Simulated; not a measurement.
### 1T-IrSeTe monolayer in a perpendicular field

The cell holds 3 atoms: 1 Te, 1 Ir and 1 Se. Cell: a = 3.724 Å, b = 3.724 Å, c = 20.844 Å, α = 90.0°, β = 90.0°, γ = 120.0°. Vacuum lies along c.

```yaml
method: plane-wave DFT, PBE-D3(BJ), built-in PAW (and 1 further level or step)
program: unnamed code
settings_of_one_run: cutoff 420 eV, 18×18×1 k-mesh, smearing width 0.02585 eV, 1 layers, stack 1T-IrSeTe monolayer
cost: 4 runs, 2.2 min in all on 4 threads of Intel Xeon Platinum 8259CL at 2.50GHz (Skylake/Cascade Lake), shared host (the runs of this entry)
notes: The program’s warnings: xc potential rough in thin density. There is no gap over 0.03 eV, with or without the field. The first relaxation ran with spin and lost its moment, and the later runs have none; other magnetic states were not tried. Spin-orbit coupling is left out, which matters for the bands of elements this heavy.
gap_without_field: none
work_function_upper_face: 4.92 eV
step_between_the_vacuum_levels: 0.194 eV
equivalent_conductor_thickness_atoms_held: 5.36 Å
```

The induced dipole equals that of a perfect conductor 5.36 Å thick, while the outer atoms lie 2.84 Å apart. The two faces differ: the vacuum level above lies 0.19 eV higher than the one below.

[Logs are printed without paths, hosts, clocks, repeated set-up lines and the standing remarks that a program may print on its own settings, such as how far it seeks lower states.]

[Hosts, paths, dates, database ids (printed as entryN), source tags and the programs' standing remarks are cut or masked in the printed files.]

[Maps of the electrostatic potential energy from the program leave out the sawtooth potential of an applied field or a dipole correction, so their vacuum need not be flat; planar profiles and work functions include it.]
